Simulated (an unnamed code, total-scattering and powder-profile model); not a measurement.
**Cell from a noisy scan: GeMoS4**

Simulated profile: kinematic lines, pseudo-Voigt shape with a Gaussian part from the instrument and a Lorentzian part 0.9λ/(D cos θ) + 4ε tan θ from the sample; no absorption or asymmetry.

Set-up: Cu Kα1 X-rays, λ = 1.5406 Å; 10° to 45° in steps of 0.013°; instrument width H² = U tan²θ + V tan θ + W with U = 0.0102, V = -0.00686, W = 0.0063 deg²; strongest peak 30000 counts, Poisson noise, background 0.5 % of it at low angle. The phase is pure GeMoS4. A made-up structure: cell and coordinates come from a PBEsol relaxation of a made-up starting structure. Peaks picked from the smoothed scan:

```
2θ (°)  height  FWHM (°)
15.502     1.3     0.077
20.354   100.0     0.076
26.707     0.6     0.081
30.140     4.7     0.074
31.028     5.4     0.073
31.299    19.7     0.074
38.130    38.5     0.073
43.599    24.0     0.075
44.008    24.5     0.073
```

Picked widths are read at half the prominence, so those of peaks with close neighbours or at the end of the range are artefacts.

**Task.** Index the well-separated peaks and refine the cell.

On tetragonal axes (1/d² = (h² + k²)/a² + l²/c²) the peaks free of neighbours at other d are 20.354° = 101, 30.140° = 103, 31.028° = 112, 31.299° = 004, 38.130° = 200, 43.599° = 211, 44.008° = 105. Least squares on the picked positions gives a = 4.7166 Å, c = 11.4221 Å, r.m.s. 0.0007° in 2θ. The other picked peaks are weak, overlap or lie at the end of the range, and are left out of the fit.

The simulation used a = 4.7166 Å, c = 11.4221 Å in I-4m2, with an ideal sample; 11 lines above 0.2 % of the strongest lie in the range and 9 maxima were picked. The fitted edges miss the true ones by up to 0.0000 Å.

All indices obey h+k+l=2n, so the lattice is body-centred (I). The space group sets no further condition on zones or rows. Absences alone leave I4, I-4, I4/m, I422, I4mm, I-4m2, I-42m and I4/mmm; intensities must choose among them.

The run (unnamed code, cell relaxation, PBEsol, GeMoS4, 6 atoms, k-mesh 8×8×8, cutoff 420 eV) took 49 s on 4 threads of Arm Neoverse V1, shared host.

[Logs are printed without paths, hosts, clocks, repeated set-up lines and the standing remarks that a program may print on its own settings, such as how far it seeks lower states.]

[A formula made up here can match a known compound.]
